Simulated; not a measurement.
# Is the response still linear at 0.5 V/Å? 1T-SnS2 under CrSi2As4, AA'

The dipole of a slab grows in proportion to a weak field along its normal. Does the weak-field slope carry to a strong field?

**Method.** Plane waves with PAW datasets (the program's set soft_2), PBE+U-D3(BJ); atoms held at their relaxed places, 18 Å of vacuum, dipole correction, cell area 11.43 Å², spin-polarised, 18×18 k-points, smearing 0.02585 eV. Without field the slab has no gap over 0.05 eV.

```tsv
run	field (V/Å)	dipole (e·Å)
run 1	−0.10	−0.09935
run 2	0.00	0.01535
run 3	0.10	0.13041
run 4	0.50	?
```

**Question.** What value belongs in the row marked “?”, and how far can the other rows tell?

A least-squares line through the 3 rows shown has slope 1.148800 and intercept 0.015470; no row lies more than 0.00012 e·Å off it. A perfect conductor with that slope would be 180.95 × 1.14880 / 11.43 = 18.19 Å thick. At 0.50 it gives 1.148800 × 0.50 + 0.015470 = 0.58987 e·Å, beyond the rows fitted. Rounding and scatter of the rows alone allow about ±0.00060 e·Å there.

The run itself gives 0.59194 e·Å: a miss of +0.00207 e·Å. That is under 1 % of the induced dipole, so the response is still linear.

Caveats: Ions are held, so this is the electronic response. Of the series that stay linear within 1 %, this collection keeps about one in seven, and it keeps all that bend. In the strongest field, at least, the program warns that the far vacuum lies low against the Fermi level, so charge may spill into it, by an amount that depends on the cell's height. With a small gap or none the response hangs on mesh and smearing, which were not varied here.

Measured cost of this study's runs, whether or not they are used above (PBE+U-D3(BJ), spin-polarised, CrSi2SnAs4S2, 10 atoms, cutoff 420 eV), all on 4 threads of Intel Xeon Platinum 8488C (Sapphire Rapids), shared host:

| run | k-mesh | runs | wall time |
| --- | --- | --- | --- |
| cell relaxation | 12×12×1 | 1 | 20 min |
| SCF, bands and DOS | 18×18×1 | 2 | 2.2 min each |
| SCF and bands | 18×18×1 | 3 | 1.9 to 2 min each |
| relaxation of atoms | 12×12×1 | 2 | 2.4 to 2.5 min each |

[Logs are printed without paths, hosts, clocks, repeated set-up lines and the standing remarks that a program may print on its own settings, such as how far it seeks lower states.]
